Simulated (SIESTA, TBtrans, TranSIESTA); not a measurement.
# 3 layers of MgO(001) between Au(100) leads: electron transport

Wanted: T(E) and the current-voltage curve of 3 layers of MgO(001) between Au(100) leads. The current runs along the third cell vector; the first and last atoms are layers of the leads.

Main program and level: SIESTA 5.4.2, TranSIESTA 5.4.2 and TBtrans 5.4.2; PBE, numerical atomic orbitals (DZP), PseudoDojo norm-conserving files converted to PSML; Green functions with half-infinite leads, in the first sound run; inputs show where later runs differ.

Report form: the programs' logs are mostly left out.

## Step 1: The starting structure

The cell holds 19 atoms: 13 Au, 3 O and 3 Mg. Cell: a = 2.949 Å, b = 2.949 Å, c = 34.460 Å, α = 90.0°, β = 90.0°, γ = 90.0°. Regions: left electrode layer, 4 atoms (4 Au); scattering region, 11 atoms (5 Au, 3 O and 3 Mg); right electrode layer, 4 atoms (4 Au). The structure's axis is c.

As a file:

```xyz
19
Lattice="2.9486 0.0000 0.0000 0.0000 2.9486 0.0000 0.0000 0.0000 34.4600" Properties=species:S:1:pos:R:3 pbc="T T T"
Au    0.0000    0.0000    1.0425
Au    1.4743    1.4743    3.1275
Au    0.0000    0.0000    5.2125
Au    1.4743    1.4743    7.2975
Au    0.0000    0.0000    9.3825
Au    1.4743    1.4743   11.4675
O     1.4743    1.4743   14.0675
Mg    0.0000    0.0000   14.0675
O     0.0000    0.0000   16.1875
Mg    1.4743    1.4743   16.1875
O     1.4743    1.4743   18.3075
Mg    0.0000    0.0000   18.3075
Au    1.4743    1.4743   20.9075
Au    0.0000    0.0000   22.9925
Au    1.4743    1.4743   25.0775
Au    0.0000    0.0000   27.1625
Au    1.4743    1.4743   29.2475
Au    0.0000    0.0000   31.3325
Au    1.4743    1.4743   33.4175
```

## Step 2: One principal layer of the lead

The half-infinite leads enter through self-energies, which come from the Hamiltonian of one bulk principal layer. This run also gives the lead's Fermi level, to which the junction is matched.

Contents of ELEC.fdf:

```
SystemLabel ELEC
NumberOfAtoms 4
NumberOfSpecies 3
%block ChemicalSpeciesLabel
  1 79 Au
  2 8 O
  3 12 Mg
%endblock ChemicalSpeciesLabel
LatticeConstant 1.0 Ang
%block LatticeVectors
  2.948635 0.000000 0.000000
  0.000000 2.948635 0.000000
  0.000000 0.000000 8.340000
%endblock LatticeVectors
AtomicCoordinatesFormat Ang
%block AtomicCoordinatesAndAtomicSpecies
  0.000000 0.000000 1.042500 1
  1.474318 1.474318 3.127500 1
  0.000000 0.000000 5.212500 1
  1.474318 1.474318 7.297500 1
%endblock AtomicCoordinatesAndAtomicSpecies
XC.Functional GGA
XC.Authors PBE
PAO.BasisSize DZP
PAO.EnergyShift 0.01 Ry
PAO.SplitNorm 0.15
Mesh.Cutoff 300 Ry
ElectronicTemperature 300 K
Spin non-polarized
MaxSCFIterations 200
SCF.MustConverge true
SCF.DM.Tolerance 0.0001
SCF.H.Tolerance 0.001 eV
SCF.Mixer.Method Pulay
SCF.Mixer.Weight 0.05
SCF.Mixer.History 10
WriteMullikenPop 1
%block kgrid.MonkhorstPack
  10 0 0 0.0
  0 10 0 0.0
  0 0 12 0.0
%endblock kgrid.MonkhorstPack
Diag.ParallelOverK true
TS.HS.Save true
TS.DE.Save true
```

Started as:

```bash
$ OMP_NUM_THREADS=1 mpirun -n 8 siesta ELEC.fdf > main.lead.out
```

The job ended after 9.9 s (8 MPI ranks of Arm Neoverse N1, shared host; peak memory 1.3 GiB).

This step gave:

| Property | Result |
| --- | --- |
| free energy | -16125.9085 eV |
| Fermi energy | -1.555 eV |
| orbitals | 76 |
| largest coupling past the next principal layer | 0 eV |

SIESTA lists orbital radii in bohr. The longest on the lead's atoms, 6.13 bohr, is 3.24 Å, so two such orbitals overlap up to 6.49 Å; the nearest atoms of layers two apart are 10.63 Å apart. The projectors of the pseudopotentials let the Hamiltonian reach a little farther than the overlap.

A principal layer may touch only the next one. The stored Hamiltonian has no element past the next layer.

## Step 3: The junction at zero bias, case first run

This step: PBE, numerical atomic orbitals (DZP), PseudoDojo norm-conserving files converted to PSML; open system by non-equilibrium Green functions (TranSIESTA 5.4.2).

Now the junction itself. A periodic cycle gives a start, then the density is found from Green functions with open boundaries, summed on a complex contour that starts below the deepest valence shell.

Contents of DEV.fdf:

```
SystemLabel DEV
NumberOfAtoms 19
NumberOfSpecies 3
%block ChemicalSpeciesLabel
  1 79 Au
  2 8 O
  3 12 Mg
%endblock ChemicalSpeciesLabel
LatticeConstant 1.0 Ang
%block LatticeVectors
  2.948635 0.000000 0.000000
  0.000000 2.948635 0.000000
  0.000000 0.000000 34.460000
%endblock LatticeVectors
AtomicCoordinatesFormat Ang
%block AtomicCoordinatesAndAtomicSpecies
  0.000000 0.000000 1.042500 1
  1.474318 1.474318 3.127500 1
  0.000000 0.000000 5.212500 1
  1.474318 1.474318 7.297500 1
  0.000000 0.000000 9.382500 1
  1.474318 1.474318 11.467500 1
  1.474318 1.474318 14.067500 2
  0.000000 0.000000 14.067500 3
  0.000000 0.000000 16.187500 2
  1.474318 1.474318 16.187500 3
  1.474318 1.474318 18.307500 2
  0.000000 0.000000 18.307500 3
  1.474318 1.474318 20.907500 1
  0.000000 0.000000 22.992500 1
  1.474318 1.474318 25.077500 1
  0.000000 0.000000 27.162500 1
  1.474318 1.474318 29.247500 1
  0.000000 0.000000 31.332500 1
  1.474318 1.474318 33.417500 1
%endblock AtomicCoordinatesAndAtomicSpecies
XC.Functional GGA
XC.Authors PBE
PAO.BasisSize DZP
PAO.EnergyShift 0.01 Ry
PAO.SplitNorm 0.15
Mesh.Cutoff 300 Ry
ElectronicTemperature 300 K
Spin non-polarized
MaxSCFIterations 200
SCF.MustConverge true
SCF.DM.Tolerance 0.002
SCF.H.Tolerance 0.03 eV
TS.SCF.DM.Tolerance 0.0001
TS.SCF.H.Tolerance 2.205e-04 Ry
SCF.Mixer.Method Pulay
SCF.Mixer.Weight 0.05
SCF.Mixer.History 10
WriteMullikenPop 1
%block kgrid.MonkhorstPack
  10 0 0 0.0
  0 10 0 0.0
  0 0 2 0.0
%endblock kgrid.MonkhorstPack
%block TS.Elecs
  Left
  Right
%endblock TS.Elecs
%block TS.Elec.Left
  HS ELEC.TSHS
  DM-init bulk
  chemical-potential Left
  semi-inf-direction -A3
  electrode-position 1
  bulk true
  Eta 0.0001 eV
  Out-of-core false
  tbt.Out-of-core false
%endblock TS.Elec.Left
%block TS.Elec.Right
  HS ELEC.TSHS
  DM-init bulk
  chemical-potential Right
  semi-inf-direction +A3
  electrode-position end -1
  bulk true
  Eta 0.0001 eV
  Out-of-core false
  tbt.Out-of-core false
%endblock TS.Elec.Right
%block TS.ChemPots
  Left
  Right
%endblock TS.ChemPots
%block TS.ChemPot.Left
  mu V/2
  contour.eq
    begin
      C-Left
      T-Left
    end
%endblock TS.ChemPot.Left
%block TS.Contour.C-Left
  part circle
  from -130.0 eV + V/2 to -10 kT + V/2
  points 40
  method g-legendre
%endblock TS.Contour.C-Left
%block TS.Contour.T-Left
  part tail
  from prev to inf
  points 10
  method g-fermi
%endblock TS.Contour.T-Left
%block TS.ChemPot.Right
  mu -V/2
  contour.eq
    begin
      C-Right
      T-Right
    end
%endblock TS.ChemPot.Right
%block TS.Contour.C-Right
  part circle
  from -130.0 eV - V/2 to -10 kT - V/2
  points 40
  method g-legendre
%endblock TS.Contour.C-Right
%block TS.Contour.T-Right
  part tail
  from prev to inf
  points 10
  method g-fermi
%endblock TS.Contour.T-Right
TS.Elecs.Neglect.Principal true
TS.Contours.Eq.Pole 2.5 eV
%block TS.Contours.nEq
  neq
%endblock TS.Contours.nEq
%block TS.Contour.nEq.neq
  part line
  from -|V|/2 - 5 kT to |V|/2 + 5 kT
  delta 0.02 eV
  method mid-rule
%endblock TS.Contour.nEq.neq
Diag.ParallelOverK true
SaveElectrostaticPotential true
DM.UseSaveDM true
SolutionMethod transiesta
TS.Voltage 0 eV
TS.SCF.dQ.Converge false
TS.Contours.nEq.Eta 0.005 eV
```

Started as:

```bash
$ OMP_NUM_THREADS=1 mpirun -n 8 siesta DEV.fdf > main.scf0.out
```

It took 5.4 min on 8 MPI ranks; peak memory 1.6 GiB.

Numbers from this step:

```yaml
orbitals: 313
excess_charge_of_the_open_region: 0.00209 e
```

The open region is not held to a fixed charge; it ends 0.0021 electron over neutrality, which is small.

## Step 4: T(E) at 0 V, case first run

This step: PBE, numerical atomic orbitals (DZP), PseudoDojo norm-conserving files converted to PSML; open system by non-equilibrium Green functions (TBtrans 5.4.2).

T(E) comes from the Green function of the saved Hamiltonian with both leads attached, energy by energy.

Contents of TBT.fdf:

```
TS.Voltage 0 eV
%block TBT.k
  18 0 0 0.0
  0 18 0 0.0
  0 0 1 0.0
%endblock TBT.k
%block TBT.Contour.line
  from -1.02 eV to 1.02 eV
  delta 0.04 eV
  method mid-rule
%endblock TBT.Contour.line
TBT.T.Bulk true
TBT.DOS.Gf true
TBT.T.Eig 0
TBT.Elecs.Eta 0.0001 eV
%include DEV.fdf
```

Started as:

```bash
$ OMP_NUM_THREADS=1 mpirun -n 8 tbtrans TBT.fdf > main.tbt0.out
```

Wall time 97 s (8 MPI ranks); peak memory 0.33 GiB.

Numbers from this step:

* transmission at the Fermi level: 0.007488
* open channels of the lead: 0.9287
* conductance: 0.007495 G₀
* conductance per area: 6.68e12 S/m²
* thermopower: -2.142 μV/K

One spin. The transmission by energy, zero at the Fermi level:

```tsv
energy (eV)	transmission
-1.000	0.00765
-0.920	0.00749
-0.800	0.00731
-0.720	0.00722
-0.600	0.00712
-0.520	0.00709
-0.440	0.00708
-0.320	0.00708
-0.240	0.00713
-0.160	0.00721
-0.040	0.00741
0.000	0.00749
0.040	0.00758
0.160	0.00792
0.240	0.00822
0.320	0.00859
0.440	0.00921
0.520	0.00978
0.600	0.0105
0.720	0.0118
0.800	0.0129
0.920	0.0150
1.000	0.0169
```

At the mean Fermi level; k in fractions of b1, b2. Transmission by k, the first 40 of 164 rows:

```tsv
k1	k2	weight	t
-0.4444	0	0.006173	3.57e-4
-0.3889	0	0.006173	0.001976
-0.3333	0	0.006173	0.00126
-0.2778	0	0.006173	1.17e-5
-0.2222	0	0.006173	0.004573
-0.1667	0	0.006173	0.0241
-0.1111	0	0.006173	0.06855
-0.05556	0	0.006173	0.1306
0	0	0.003086	0.162
0.5	0	0.003086	6.64e-13
-0.4444	0.05556	0.006173	3.27e-4
-0.3889	0.05556	0.006173	0.001652
-0.3333	0.05556	0.006173	0.001019
-0.2778	0.05556	0.006173	1.40e-5
-0.2222	0.05556	0.006173	0.003777
-0.1667	0.05556	0.006173	0.01935
-0.1111	0.05556	0.006173	0.05429
-0.05556	0.05556	0.006173	0.1038
0	0.05556	0.006173	0.1306
0.05556	0.05556	0.006173	0.1038
0.1111	0.05556	0.006173	0.05429
0.1667	0.05556	0.006173	0.01935
0.2222	0.05556	0.006173	0.003777
0.2778	0.05556	0.006173	1.40e-5
0.3333	0.05556	0.006173	0.001019
0.3889	0.05556	0.006173	0.001652
0.4444	0.05556	0.006173	3.27e-4
0.5	0.05556	0.006173	7.67e-11
-0.4444	0.1111	0.006173	2.08e-4
-0.3889	0.1111	0.006173	9.19e-4
-0.3333	0.1111	0.006173	5.05e-4
-0.2778	0.1111	0.006173	2.76e-5
-0.2222	0.1111	0.006173	0.002292
-0.1667	0.1111	0.006173	0.01063
-0.1111	0.1111	0.006173	0.02863
-0.05556	0.1111	0.006173	0.05429
0	0.1111	0.006173	0.06855
0.05556	0.1111	0.006173	0.05429
0.1111	0.1111	0.006173	0.02863
0.1667	0.1111	0.006173	0.01063
```

Mulliken DOS an atom, one spin over height of the atomic layer and energy from the Fermi level.

Ten even steps from '0' (0.006 states/eV) to '9' (0.211 states/eV), each cell a mean:
```
66000666
66000656
66000656
66000667
66000667
55000556
56000656
66000656
66000656
66000666
66000666
66000666
65000567
55000556
65000559
55000556
55000556
55000555
55000555
66000666
66000666
77000777
```
Columns: height of the atomic layer (Å) from 9.38 to 25.1 (not evenly spaced); rows upwards: energy from the Fermi level (eV) from -1 to 1.

One spin. Table of open channels of the lead by energy, zero at the Fermi level:

```tsv
energy (eV)	open channels of the lead
-1.000	0.780
-0.920	0.805
-0.880	0.805
-0.800	0.830
-0.720	0.830
-0.640	0.867
-0.600	0.867
-0.520	0.867
-0.440	0.867
-0.360	0.867
-0.320	0.879
-0.240	0.904
-0.160	0.904
-0.120	0.929
-0.040	0.929
0.000	0.929
0.040	0.929
0.120	0.953
0.160	0.953
0.240	0.953
0.320	0.978
0.360	0.990
0.440	0.966
0.520	0.978
0.600	1.03
0.640	1.03
0.720	1.03
0.800	0.978
0.880	1.03
0.920	1.03
1.000	1.03
```

One spin; device region. The density of states, device by energy, zero at the Fermi level; read off at these points:

energy (eV), density of states, device (states/eV) and a bar from the least value:
```
   -1.000      0.942 ############################
   -0.920      0.842 #################
   -0.880      0.808 #############
   -0.800      0.770 #########
   -0.720      0.736 ######
   -0.640      0.713 ###
   -0.600      0.720 ####
   -0.520      0.714 ###
   -0.440      0.705 ##
   -0.360      0.684 
   -0.320      0.963 ##############################
   -0.240      0.711 ###
   -0.160      0.744 ######
   -0.120      0.768 #########
   -0.080      0.780 ##########
   -0.040      0.776 ##########
    0.000      0.766 #########
    0.040      0.755 ########
    0.120      0.770 #########
    0.160      0.764 #########
    0.240      0.750 #######
    0.320      0.760 ########
    0.360      0.767 #########
    0.400      0.785 ###########
    0.440      0.701 ##
    0.520      0.716 ###
    0.600      0.786 ###########
    0.640      0.786 ###########
    0.720      0.800 ############
    0.800      0.728 #####
    0.880      0.747 #######
    0.920      0.771 #########
    1.000      0.789 ###########
```

The conductance is 0.00750 G0. The thermopower is negative, since T(E) rises through the Fermi level. By hand: With G0 = 2e²/h = 77.48 µS, G = 0.00750 × 77.48 µS = 0.581 µS, a resistance of 1.72 MΩ a cell. Mott's formula S = −(π²k²T/3e) d ln T/dE has the factor 7.33 µV/K × eV at 300 K; T(−0.05 eV) = 0.007388 and T(+0.05 eV) = 0.007605 give a slope of 0.290 per eV and S ≈ -2.13 µV/K, against -2.14 from the full integral. Per area that is a resistance of 0.150 Ω µm². The largest transmission lies at normal incidence, 0.16.

## Step 5: Self-consistent junction under bias, bias -0.3 V

This step: PBE, numerical atomic orbitals (DZP), PseudoDojo norm-conserving files converted to PSML; open system by non-equilibrium Green functions (TranSIESTA 5.4.2).

The lower lead's level is set to -0.15 eV and the upper one's to +0.15 eV. The run starts from the density of the voltage before, since a large jump in bias often fails to converge.

DEV.fdf: that of step 3 with these lines changed.

```diff
@@ -44,3 +44,3 @@
 Spin non-polarized
-MaxSCFIterations 200
+MaxSCFIterations 120
 SCF.MustConverge true
@@ -49,6 +49,6 @@
 TS.SCF.DM.Tolerance 0.0001
-TS.SCF.H.Tolerance 2.205e-04 Ry
+TS.SCF.H.Tolerance 3.675e-04 Ry
 SCF.Mixer.Method Pulay
 SCF.Mixer.Weight 0.05
-SCF.Mixer.History 10
+SCF.Mixer.History 4
 WriteMullikenPop 1
@@ -144,3 +144,3 @@
 SolutionMethod transiesta
-TS.Voltage 0 eV
+TS.Voltage -0.3 eV
 TS.SCF.dQ.Converge false
```

Started as:

```bash
$ OMP_NUM_THREADS=1 mpirun -n 8 siesta DEV.fdf > main.scf-0.3.out
```

It took 9.7 min on 8 MPI ranks; peak memory 1.5 GiB.

This step gave:

| Item | Value |
| --- | --- |
| excess charge of the open region | 0.00206 e |

Electrostatic, planar mean. The potential energy less that at 0 V, bias -0.3 V by z:

z (Å), potential energy less that at 0 V, bias -0.3 V (eV) and a bar from the least value:
```
        0     -0.150 
        2     -0.149 
        4     -0.149 
        6     -0.149 
        8     -0.149 
       10     -0.146 
       12     -0.145 
       14     -0.093 ######
       16     -0.009 ##############
       18      0.082 #######################
       20      0.141 #############################
       22      0.146 ##############################
       24      0.148 ##############################
       26      0.148 ##############################
       28      0.149 ##############################
       30      0.149 ##############################
       32      0.150 ##############################
       34      0.151 ##############################
```

The open region is not held to a fixed charge; it ends 0.0021 electron over neutrality, which is small. Between means over 1.5 Å inside either lead (below z = 11.5 and above 23.0 Å) the potential energy changes by 97.9 % of the bias.

## Step 6: Transmission and current under bias, bias -0.3 V

This step: PBE, numerical atomic orbitals (DZP), PseudoDojo norm-conserving files converted to PSML; open system by non-equilibrium Green functions (TBtrans 5.4.2).

The transmission is formed anew from the Hamiltonian under bias, and the current is its integral weighted by the difference of the leads' Fermi functions.

TBT.fdf: that of step 4 with these lines changed.

```diff
@@ -1,2 +1,2 @@
-TS.Voltage 0 eV
+TS.Voltage -0.3 eV
 %block TBT.k
```

Started as:

```bash
$ OMP_NUM_THREADS=1 mpirun -n 8 tbtrans TBT.fdf > main.tbt-0.3.out
```

The job ended after 97 s (8 MPI ranks; peak memory 0.39 GiB).

This step gave:

* transmission at the Fermi level: 0.007509
* current: -1.75e-7 A, both spins

One spin; bias -0.3 V. Transmission against energy, zero at the mean Fermi level:

```tsv
energy (eV)	transmission
-1.000	0.00768
-0.920	0.00749
-0.800	0.00731
-0.720	0.00722
-0.600	0.00713
-0.520	0.00709
-0.440	0.00707
-0.320	0.00709
-0.240	0.00714
-0.160	0.00722
-0.040	0.00742
0.000	0.00751
0.040	0.00760
0.160	0.00796
0.240	0.00828
0.320	0.00859
0.440	0.00927
0.520	0.00985
0.600	0.0105
0.720	0.0119
0.800	0.0130
0.920	0.0153
1.000	0.0174
```

The current is -0.175 μA for both spins, so I/V is 0.00754 G0. TBtrans prints one spin, half of that. By hand: Landauer's sum over the window from -0.15 to 0.15 eV: T at five even points is 0.00724, 0.00736, 0.00751, 0.00770, 0.00793, Simpson's rule gives a mean of 0.00753, and I ≈ 77.48 µS × 0.00753 × -0.3 V = -0.175 μA, with sharp Fermi edges.

## Step 7: The open system under bias, bias -0.6 V

This step: PBE, numerical atomic orbitals (DZP), PseudoDojo norm-conserving files converted to PSML; open system by non-equilibrium Green functions (TranSIESTA 5.4.2).

The bias moves on to -0.6 V from the last converged density.

DEV.fdf: that of step 5 with these lines changed.

```diff
@@ -144,3 +144,3 @@
 SolutionMethod transiesta
-TS.Voltage -0.3 eV
+TS.Voltage -0.6 eV
 TS.SCF.dQ.Converge false
```

Started as:

```bash
$ OMP_NUM_THREADS=1 mpirun -n 8 siesta DEV.fdf > main.scf-0.6.out
```

The job ended after 12 min (8 MPI ranks; peak memory 1.5 GiB).

Electrostatic, planar mean. Potential energy less that at 0 V, bias -0.6 V against z:

z (Å), potential energy less that at 0 V, bias -0.6 V (eV) and a bar from the least value:
```
        0     -0.300 
        1     -0.300 
        2     -0.300 
        3     -0.300 
        4     -0.300 
        5     -0.300 
        6     -0.300 
        7     -0.300 
        8     -0.300 
        9     -0.301 
       10     -0.295 
       11     -0.295 
       12     -0.293 
       13     -0.243 ###
       14     -0.189 ######
       15     -0.120 #########
       16     -0.021 ##############
       17      0.067 ##################
       18      0.162 #######################
       19      0.217 ##########################
       20      0.283 #############################
       21      0.296 ##############################
       22      0.293 ##############################
       23      0.298 ##############################
       24      0.299 ##############################
       25      0.299 ##############################
       26      0.300 ##############################
       27      0.300 ##############################
       28      0.300 ##############################
       29      0.301 ##############################
       30      0.301 ##############################
       31      0.301 ##############################
       32      0.301 ##############################
       33      0.301 ##############################
       34      0.302 ##############################
```

The open region is not held to a fixed charge; it ends 0.0021 electron over neutrality, which is small. Between means over 1.5 Å inside either lead (below z = 11.5 and above 23.0 Å) the potential energy changes by 98.9 % of the bias.

## Step 8: Transmission and current under bias, bias -0.6 V

This step: PBE, numerical atomic orbitals (DZP), PseudoDojo norm-conserving files converted to PSML; open system by non-equilibrium Green functions (TBtrans 5.4.2).

TBT.fdf: that of step 6 with these lines changed.

```diff
@@ -1,2 +1,2 @@
-TS.Voltage -0.3 eV
+TS.Voltage -0.6 eV
 %block TBT.k
```

Started as:

```bash
$ OMP_NUM_THREADS=1 mpirun -n 8 tbtrans TBT.fdf > main.tbt-0.6.out
```

The job ended after 1.8 min (8 MPI ranks; peak memory 0.33 GiB).

One spin; bias -0.6 V. Transmission against energy, zero at the mean Fermi level:

```tsv
energy (eV)	transmission
-1.000	0.00754
-0.960	0.00753
-0.880	0.00746
-0.840	0.00744
-0.800	0.00743
-0.720	0.00725
-0.680	0.00721
-0.640	0.00718
-0.560	0.00713
-0.520	0.00712
-0.440	0.00711
-0.400	0.00712
-0.360	0.00713
-0.280	0.00717
-0.240	0.00720
-0.200	0.00724
-0.120	0.00735
-0.080	0.00741
-0.040	0.00749
0.000	0.00758
0.040	0.00767
0.080	0.00780
0.120	0.00794
0.200	0.00818
0.240	0.00835
0.280	0.00853
0.360	0.00895
0.400	0.00919
0.440	0.00945
0.520	0.0101
0.560	0.0104
0.640	0.0113
0.680	0.0117
0.720	0.0123
0.800	0.0136
0.840	0.0144
0.880	0.0153
0.920	0.0158
0.960	0.0149
1.000	0.0160
```

The current is -0.358 μA for both spins, so I/V is 0.00769 G0. TBtrans prints one spin, half of that. By hand: Landauer's sum over the window from -0.3 to 0.3 eV: T at five even points is 0.00716, 0.00731, 0.00758, 0.00801, 0.00863, Simpson's rule gives a mean of 0.00768, and I ≈ 77.48 µS × 0.00768 × -0.6 V = -0.357 μA, with sharp Fermi edges.

(Part 1 of 2 ends here.)

[Logs are printed without paths, hosts, clocks, repeated set-up lines and the standing remarks that a program may print on its own settings, such as how far it seeks lower states.]

[Hosts, paths, dates, database ids (printed as entryN), source tags and the programs' standing remarks are cut or masked in the printed files.]
